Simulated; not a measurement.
# C(111) with CH2F on 25 % of the top atoms and H on the rest: bands and core levels, part 2 of 2

What would XPS and angle-resolved spectra of C(111) with CH2F on 25 % of the top atoms and H on the rest look like?

DFT, PBE, plane-wave PAW, scalar-relativistic; PAW set soft_1.

So far, gap on the k-mesh (eV): step 2 (relaxation) 2.91.

### 3. Layer-resolved bands, DOS and potential (continued)

Sums over each group's atoms; a table of it gives point samples, which can step over narrow peaks. Table of DOS of the group by E, zero at the valence-band maximum; 7 of 16 lines; values in states/eV:

```csv
E (eV),other layers: C 2p,layer 1: C 2p,layer 3: C 2p,middle: C 2p,layer 2: C 2p,adsorbate: F 2p,adsorbate: H 1s
-26,0,2.3e-4,2.8e-6,0,5.9e-5,7.5e-4,8.0e-4
-24,0,0,0,0,0,0,0
-22,0,0,0,0,0,0,0
-20,0.0892,0.0514,0.0550,0.0558,0.0494,1.2e-4,0.0189
-18,0.108,0.0547,0.0822,0.0769,0.0590,5.2e-4,0.0207
-16,0.606,0.318,0.390,0.393,0.369,0.00668,0.0725
-14,0.451,0.144,0.218,0.253,0.268,0.0458,0.141
-12,0.457,0.264,0.164,0.155,0.286,0.0135,0.0490
-10,1.95,0.893,0.869,0.947,0.925,0.131,0.180
-8,1.86,1.18,1.05,0.987,0.660,1.31,0.651
-6,3.83,2.14,1.88,1.78,2.01,0.656,0.374
-4,3.34,1.73,1.34,1.70,1.49,1.28,0.420
-2,1.76,0.804,0.892,0.852,1.00,0.0525,0.180
0,0.163,0.0666,0.101,0.0915,0.0336,1.8e-4,4.9e-4
2,0,0,0,0,0,0,0
4,0.229,0.0945,0.0318,0.0400,0.0349,0.0576,0.349
6,0.585,0.317,0.296,0.314,0.273,0.0873,0.497
```

Simulated valence spectra by photon energy, shown to 13 eV, since a deeper line would dwarf them at some energies; the 100 % can be that line's tail at the edge; this run's widths, added to any smearing of the DOS itself: Gaussian 0.2 eV, Lorentzian 0.1 eV plus 0.05 an eV of depth. Intensity against binding energy, zero at the valence-band maximum; values in % of the maximum within 13 eV:

```csv
binding energy (eV),21.2 eV,60 eV,1486.7 eV,5950 eV
-1.0,1.21,0.967,1.36,1.11
-0.5,1.68,1.27,1.60,1.26
0.0,6.00,3.53,2.72,1.70
0.5,9.41,5.49,4.44,2.87
1.0,21.5,12.4,8.33,4.70
1.5,41.1,24.1,15.5,8.51
2.0,47.7,27.6,17.8,9.79
2.5,65.0,38.4,26.3,15.0
3.0,74.5,48.2,31.7,16.4
3.5,89.9,80.4,59.4,29.6
4.0,97.7,87.4,68.6,36.2
4.5,94.9,69.0,59.0,36.3
5.0,86.5,62.6,57.6,37.6
5.5,79.8,65.3,61.3,38.9
6.0,89.1,69.0,69.1,46.9
6.5,60.3,52.2,54.3,37.0
7.0,68.5,61.0,69.6,50.0
7.5,72.3,68.9,81.9,60.2
8.0,69.3,69.2,90.3,69.7
8.5,54.0,51.2,74.1,60.0
9.0,33.8,29.7,61.1,54.7
9.5,22.4,19.3,48.9,45.7
10.0,32.3,27.3,81.0,77.6
10.5,33.0,28.7,86.8,83.4
11.0,29.1,29.9,93.4,90.0
11.5,-,25.1,84.6,82.3
12.0,-,20.7,75.3,74.0
12.5,-,20.4,83.0,82.6
```

Maxima picked by a test of local sharpness, so broad peaks and shoulders can be missing; peaks within 0.45 eV of a curve's cut are left out. Valence peaks, by row, the first 40 of 47 rows:

```csv
photon energy (eV),binding energy (eV),height (% of the maximum within 13 eV),main shell,its share (%)
21.2,10.74,33.49,C 2p,84.54
21.2,10.19,33.94,C 2p,83.92
21.2,8.039,69.49,C 2p,76.58
21.2,7.289,75.63,C 2p,79.23
21.2,5.939,90.14,C 2p,86.1
21.2,4.439,95.39,C 2p,84.37
21.2,3.839,100,C 2p,76.79
21.2,1.389,43.37,C 2p,91.48
21.2,0.889,21.57,C 2p,95.55
21.2,0.289,10.01,C 2p,96.77
60,25.59,9.628,F 2s,76.51
60,15.74,18.49,C 2s,58.54
60,14.59,21.22,C 2s,56.59
60,13.14,22.7,C 2s,46.63
60,10.84,30.73,C 2p,56.31
60,8.039,69.33,F 2p,45.64
60,7.339,70.3,C 2p,47.62
60,5.889,69.61,C 2p,59.08
60,3.789,100,F 2p,54.84
60,1.389,25.56,C 2p,82.4
60,0.289,5.627,C 2p,87.96
1487,25.59,181.2,F 2s,97.19
1487,15.74,104.7,C 2s,94.07
1487,14.64,115.6,C 2s,92.92
1487,13.34,104.7,C 2s,85.26
1487,10.89,95.1,C 2s,84.65
1487,10.24,86.72,C 2s,84.12
1487,8.089,91.68,C 2s,51.77
1487,5.889,70.2,C 2s,49.68
1487,4.489,59.2,C 2s,40.48
1487,3.789,77.64,F 2p,54.17
1487,1.389,16.52,C 2p,49.38
1487,0.839,8.613,C 2p,49.81
5950,25.59,222.1,F 2s,97.97
5950,15.74,105.9,C 2s,95.54
5950,14.64,116.7,C 2s,94.43
5950,13.34,105.1,C 2s,86.52
5950,10.89,91.56,C 2s,90.27
5950,10.24,83.16,C 2s,90.31
5950,9.039,55.05,C 2s,86.43
```

The planar mean, electrostatic potential oscillates, so the rows of the table below give means over windows of 1 Å about each position, cut where the curve ends. Its maxima inside the range that stand out by 2 % of the span (Å: eV): 7.4: -0.148, 9.4: -0.968, 11.4: -1.11, 13.6: -0.586. Its minima: 7.1: -0.813, 8.4: -19.0, 10.4: -19.1, 12.4: -19.3, 14.7: -2.72.

From the valence-band maximum. The planar mean, electrostatic potential by z; means over each step:

z (Å), planar mean, electrostatic potential (eV) and a bar from the least value:
```
        0        4.1 #############################
        1        3.8 #############################
        2        3.7 ############################
        3        3.7 ############################
        4        3.7 ############################
        5        3.7 ############################
        6        3.3 ############################
        7        0.1 ######################
        8      -12.4 
        9       -8.2 #######
       10      -11.8 #
       11       -9.3 #####
       12      -10.8 ###
       13      -10.0 ####
       14       -1.6 ###################
       15       -0.9 ####################
       16        4.0 #############################
       17        4.6 ##############################
       18        4.6 ##############################
       19        4.6 ##############################
       20        4.6 ##############################
       21        4.5 ##############################
```

The intensity has structure finer than the step of the table below, so its rows give means over 1 eV, whole bins alone (the curve runs from -27.5 to 1.44 eV). Peaks (eV: height): F K -7.8: 69.6, -3.8: 99.8; F K, E along x -7.3: 67.5, -3.8: 132; F K, E along y -8.1: 69.7, -3.8: 73.9; F K, E along z -7.8: 87.0, -5.5: 72.9, -3.8: 93.2; C K -10.8: 39.2, -4.5: 100.0.

Shapes are the site's partial DOS without matrix elements, which overweights lines from ligand s bands. The intensity by emission energy less the core level's binding energy, zero at the valence-band maximum; means over each step; 7 of 8 lines; values in % of the unpolarised maximum:

```csv
emission energy less the core level's binding energy (eV),F K,"F K, E along x","F K, E along y","F K, E along z",C K,"C K, E along x","C K, E along y"
-26,0.930,0.532,1.36,0.899,0.859,0.598,1.17
-25,0.839,0.489,1.22,0.812,0.833,0.611,1.10
-24,0.364,0.244,0.496,0.352,0.552,0.496,0.640
-23,0.246,0.188,0.312,0.238,0.585,0.574,0.629
-22,0.228,0.186,0.277,0.221,0.788,0.793,0.821
-21,0.243,0.203,0.289,0.237,1.42,1.41,1.43
-20,0.282,0.233,0.332,0.282,3.18,3.30,3.31
-19,0.354,0.282,0.415,0.364,5.91,6.15,6.16
-18,0.471,0.359,0.563,0.492,8.72,9.33,9.34
-17,0.692,0.495,0.856,0.725,11.5,12.4,12.4
-16,1.09,0.744,1.44,1.09,14.8,15.9,15.9
-15,1.91,1.27,2.76,1.71,16.4,18.1,18.1
-14,4.09,2.63,6.40,3.23,16.8,18.4,18.3
-13,7.12,4.63,11.7,5.07,18.0,19.0,19.2
-12,6.14,4.35,10.0,4.05,25.0,26.5,26.9
-11,8.17,6.21,13.5,4.79,36.9,34.3,34.2
-10,9.89,7.93,14.9,6.87,33.0,31.2,31.0
-9,25.0,21.1,31.6,22.3,35.2,35.5,34.4
-8,64.3,52.9,64.7,75.3,61.3,58.6,58.0
-7,59.1,62.0,52.4,62.9,66.4,65.3,63.5
-6,54.2,50.0,51.5,60.9,84.1,80.9,80.9
-5,50.6,55.6,41.2,54.9,92.9,88.6,88.4
-4,81.5,109,60.9,74.2,95.8,93.4,91.2
-3,36.4,49.8,28.0,31.3,83.3,85.4,83.4
-2,8.71,8.29,6.91,10.9,56.5,56.5,56.1
-1,4.39,3.14,3.40,6.63,29.3,30.7,30.7
0,1.37,1.44,1.16,1.51,7.48,9.88,9.83
```

The spectra weight each projected shell by its atomic cross section (Dirac–Hartree–Slater) and angular factor, for unpolarised light with the analyser at 45° from the beam. Broadening, on top of any smearing of the DOS itself: a Gaussian of 0.2 eV and a Lorentzian of 0.1 eV plus 0.05 times the binding energy (full widths), Fermi edge at 300 K. Each atom is damped by exp[−depth/(λ cos θ)], θ = 0° from the normal, λ from the universal curve. Curves are cut 10 eV under the photon energy, above any shell that the free atom's threshold puts out of reach, or at the lower edge of the window: 11.2 eV at 21.2 eV, 27.5 eV at 60 eV, 27.5 eV at 1486.7 eV and 27.5 eV at 5950 eV. Dipole terms alone, which is rough above 3 keV; no background, satellites or final-state effects.

How the area divides among the shells (%):

```csv
shell,21.2 eV,60 eV,1486.7 eV,5950 eV
C 2s,1.9,17.0,60.0,64.1
C 2p,84.3,51.5,7.8,2.2
F 2s,0.0,2.5,23.9,30.8
F 2p,8.2,27.0,8.2,2.9
H 1s,5.6,1.9,0.2,0.1
```

Regions along c: top from 12.4 to 19.1 Å, middle from 9.2 to 12.4 Å, bottom from 3.0 to 9.2 Å. The top region's edge passes close to a layer, so the weights are only a guide.

States with weight above 0.08 nearest the zero at K of the zone, within the window kept, -6.5 to 7.4 eV (levels that the program groups as degenerate share a row):

```csv
E (eV),"weight, total","weight, top","weight, middle","weight, bottom"
-4.97,0.64,0.15,0.39,0.10
-4.91,0.76,0.05,0.41,0.30
-4.89,0.27,0.05,0.17,0.05
-4.84,0.25,0.05,0.16,0.04
-4.61,0.87,0.22,0.24,0.40
-4.37,0.12,0.10,0.02,0.00
-3.60,0.09,0.08,0.01,0.00
-3.41,0.17,0.15,0.01,0.00
4.60,0.17,0.15,0.02,0.00
5.09,0.12,0.10,0.02,0.00
```

States with weight above 0.08 nearest the zero at Γ of the zone, within the window kept, -6.5 to 7.4 eV (levels that the program groups as degenerate share a row):

```csv
E (eV),"weight, total","weight, top","weight, middle","weight, bottom"
-3.82,0.12,0.11,0.01,0.01
-1.99,1.00,0.13,0.70,0.17
-1.98,1.00,0.12,0.70,0.17
-1.19,0.92,0.23,0.42,0.27
-1.06,1.00,0.27,0.28,0.45
-1.05,0.99,0.27,0.27,0.45
-0.01,1.00,0.14,0.50,0.36
0.00,1.00,0.14,0.50,0.35
2.91,0.99,0.02,0.05,0.84
3.38,0.73,0.66,0.02,0.02
```

States with weight above 0.08 nearest the zero at M of the zone, within the window kept, -6.5 to 7.4 eV (levels that the program groups as degenerate share a row):

```csv
E (eV),"weight, total","weight, top","weight, middle","weight, bottom"
-4.20,0.69,0.19,0.18,0.33
-3.94,0.28,0.14,0.06,0.08
-3.82,0.14,0.11,0.01,0.01
-3.23,0.20,0.04,0.10,0.07
-3.11,0.32,0.07,0.15,0.09
-2.97,0.32,0.08,0.16,0.08
-2.94,0.21,0.03,0.11,0.07
-2.92,0.78,0.12,0.41,0.25
-2.84,0.12,0.05,0.05,0.02
3.38,0.13,0.12,0.01,0.00
```

The largest force component on a free atom is 0.014 eV/Å, so the atoms are at rest for these settings too.

### 4. Z+1 stand-in on atom 8

System of this step: H9C24NF. The cell holds 35 atoms: 1 F, 9 H, 24 C and 1 N. Its edges and angles: a = 5.044 Å, b = 5.044 Å, c = 21.668 Å, α = 90.0°, β = 90.0°, γ = 60.0°. It derives from C. Regions: ad, 7 atoms (1 C, 1 F and 5 H); L1, 4 atoms (1 N and 3 C); L2, 4 atoms (4 C); L3, 4 atoms (4 C); mid, 4 atoms (4 C); rest, 12 atoms (8 C and 4 H). Vacuum lies along c.

An atom with a screened core hole acts much like the next element, so total energies with that element on different sites give core-level shifts.

The input, input.yaml:

```yaml
crystal:
  lattice:
    - [5.044499777, 0.0, 0.0]
    - [2.5222498885, 4.3686649563, 0.0]
    - [0.0, 0.0, 21.6679089229]
  atoms:
    - { symbol: F, position: [0.0012840251, 0.2147279597, 0.6973406403] }
    - { symbol: H, position: [0.7947353001, -0.0252369724, 0.679029847] }
    - { symbol: H, position: [0.1976192407, 0.7682622043, 0.6792700956] }
    - { symbol: C, position: [-0.0017977412, -0.0223026478, 0.662729323] }
    - { symbol: H, position: [0.4885975811, 0.0040644007, 0.6374496833] }
    - { symbol: H, position: [0.0023169463, 0.5015196378, 0.6371146424] }
    - { symbol: H, position: [0.5074428893, 0.4918085638, 0.6375522562] }
    - { symbol: "N", position: [0.0004959251, 0.000388231, 0.5904433362] }
    - { symbol: C, position: [0.4977670402, 0.0007279683, 0.5867098758] }
    - { symbol: C, position: [0.0002850955, 0.501975454, 0.5867109235] }
    - { symbol: C, position: [0.5016873964, 0.4982784117, 0.5868167761] }
    - { symbol: C, position: [0.8345748479, 0.3328841626, 0.5651923166] }
    - { symbol: C, position: [0.3331632005, 0.3337014591, 0.5639828849] }
    - { symbol: C, position: [0.8323425998, 0.8347929892, 0.5649062205] }
    - { symbol: C, position: [0.3329739774, 0.8327224114, 0.5649804575] }
    - { symbol: C, position: [0.8345250642, 0.331645048, 0.4933546108] }
    - { symbol: C, position: [0.3334033544, 0.3334268196, 0.4928074965] }
    - { symbol: C, position: [0.8334211594, 0.8347735533, 0.493257894] }
    - { symbol: C, position: [0.3320121733, 0.8334918862, 0.4932806268] }
    - { symbol: C, position: [0.1668162802, 0.1663626934, 0.4693324669] }
    - { symbol: C, position: [0.666822243, 0.1668212751, 0.4692760769] }
    - { symbol: C, position: [0.1663581265, 0.6669202959, 0.4693010023] }
    - { symbol: C, position: [0.6667118014, 0.6665527424, 0.4697830008] }
    - { symbol: C, position: [0.166666667, 0.166666667, 0.398047275] }
    - { symbol: C, position: [0.666666667, 0.166666667, 0.398047275] }
    - { symbol: C, position: [0.166666667, 0.666666667, 0.398047275] }
    - { symbol: C, position: [0.666666667, 0.666666667, 0.398047275] }
    - { symbol: C, position: [0.0, 0.0, 0.374286233] }
    - { symbol: C, position: [0.5, 0.0, 0.374286233] }
    - { symbol: C, position: [0.0, 0.5, 0.374286233] }
    - { symbol: C, position: [0.5, 0.5, 0.374286233] }
    - { symbol: H, position: [0.0, 0.0, 0.323058401] }
    - { symbol: H, position: [0.5, 0.0, 0.323058401] }
    - { symbol: H, position: [0.0, 0.5, 0.323058401] }
    - { symbol: H, position: [0.5, 0.5, 0.323058401] }
kpoints:
  mp_grid: { grid: [6, 6, 1] }
scf:
  occupations: { method: fermi_dirac, width: 0.02 }
  n_extra_bands: 27
hamiltonian:
  xc: pbe
  pseudopotentials: { kind: paw, paw: { folder: soft_1 } }
output:
  forces: true
  write_potential: true
  volumetric_format: []
efield:
  axis: 3
  dipole_correction: true
```

On the command line:

```console
> dft run input.yaml --threads 8 --pin off --max-ram 22528MiB --backend cpu --events-out ev --progress --plain --runs-dir out
```

The job ended after 24 s (8 threads of AMD EPYC 7B13 (Zen 3), shared host; peak memory 2.1 GiB; 3.2 min of CPU time).

This run has no spin polarisation although its electron count is odd.

This step gave:

```yaml
free_energy: -7351.6815 eV
energy_at_zero_smearing: -7351.6775 eV
smearing_term_ts: 0.008008 eV
fermi_energy: 4.383 eV
```

### 5. Z+1 stand-in on atom 20

System of this step: H9C24NF. The cell holds 35 atoms: 1 F, 9 H, 24 C and 1 N. Cell: a = 5.044 Å, b = 5.044 Å, c = 21.668 Å, α = 90.0°, β = 90.0°, γ = 60.0°. It derives from C. Regions: ad, 7 atoms (1 C, 1 F and 5 H); L1, 4 atoms (4 C); L2, 4 atoms (4 C); L3, 4 atoms (4 C); mid, 4 atoms (1 N and 3 C); rest, 12 atoms (8 C and 4 H). Vacuum lies along c.

The same swap on atom 20.

input.yaml, as its differences from that of step 4:

```diff
@@ -13,3 +13,3 @@
     - { symbol: H, position: [0.5074428893, 0.4918085638, 0.6375522562] }
-    - { symbol: "N", position: [0.0004959251, 0.000388231, 0.5904433362] }
+    - { symbol: C, position: [0.0004959251, 0.000388231, 0.5904433362] }
     - { symbol: C, position: [0.4977670402, 0.0007279683, 0.5867098758] }
@@ -25,3 +25,3 @@
     - { symbol: C, position: [0.3320121733, 0.8334918862, 0.4932806268] }
-    - { symbol: C, position: [0.1668162802, 0.1663626934, 0.4693324669] }
+    - { symbol: "N", position: [0.1668162802, 0.1663626934, 0.4693324669] }
     - { symbol: C, position: [0.666822243, 0.1668212751, 0.4692760769] }
```

Wall time 22 s (8 threads); peak memory 2.1 GiB; 2.9 min of CPU time.

This step gave:

```yaml
free_energy: -7351.8568 eV
energy_at_zero_smearing: -7351.8528 eV
smearing_term_ts: 0.007977 eV
fermi_energy: 4.455 eV
```

### 6. Shifts from the Z+1 runs

An atom with a screened core hole acts like the next element, so the difference of two such total energies is the shift between the two sites; positive is more bound. Shifts count from the last listed atom of each element.

```csv
atom,region,replaced by,shell meant,free energy (eV),shift (eV)
C8,layer 1,N,1s,-7351.682,+0.18
C20,middle,N,1s,-7351.857,+0.00
```

The stand-in's nearest image is 5.0 Å away. The method gives no absolute levels and the same shift for every shell of an atom.

### 7. What came out

| Item | Value |
| --- | --- |
| ionisation potential | 4.57 eV (upper face; lower face 3.71 eV) |
| electron affinity (Kohn–Sham) | 1.66 eV (slab's lowest empty level against the upper vacuum) |
| C core shifts among the listed atoms, from the last listed one | +0.00 to +0.18 eV |

The valence top of C(111) with CH2F on 25 % of the top atoms and H on the rest lies 4.57 eV (upper face; lower face 3.71 eV) below the vacuum and the lowest empty level 1.66 eV below the vacuum of the upper face. That empty level sits on the lower face (85 % of its weight), so it is a surface level and no edge of the bulk's conduction band; it lies 0.80 eV below the vacuum of that face. Only the strongest levels a point were stored, too few to count surface states. The upper face's value lies 0.86 eV above that of the hydrogen-covered lower face; the difference is the dipole step of the groups. Core shifts by the Z+1 route: C +0.00 to +0.18 eV. Among the sites run, the most bound C 1s level is that of C8 (layer 1), bonded to 4 C; the least bound, 0.18 eV shallower, that of C20 (middle), bonded to 4 C. With the next element in place the extra electron enters the lowest empty band of the cell, and its attraction to the stand-in enters the order. At 21.2 eV the valence spectrum has its highest listed peaks within 10.8 eV at 3.8 eV (C 2p), 4.4 eV (C 2p), 5.9 eV (C 2p), 7.3 eV (C 2p) and 8.0 eV (C 2p). At 1486.7 eV the valence spectrum has its highest listed peaks within 27.1 eV at 10.9 eV (C 2s), 13.3 eV (C 2s), 14.6 eV (C 2s), 15.7 eV (C 2s) and 25.6 eV (F 2s). The shell named is the one with most of the intensity, cross sections included, not always the one with most states there. The slab's own atoms span 4.7 Å, so bulk bands appear as a few quantum-well levels, and states of the two faces can mix. The program warns of density or levels in the vacuum in some of these runs, so vacuum levels and energy differences can be a little off. The affinity uses the Kohn–Sham gap, which is too small, so the true affinity is lower and the true ionisation potential usually higher.

[Logs are printed without paths, hosts, clocks, repeated set-up lines and the standing remarks that a program may print on its own settings, such as how far it seeks lower states.]

[Hosts, paths, dates, database ids (printed as entryN), source tags and the programs' standing remarks are cut or masked in the printed files.]

[Maps of the electrostatic potential energy from the program leave out the sawtooth potential of an applied field or a dipole correction, so their vacuum need not be flat; work functions include it.]
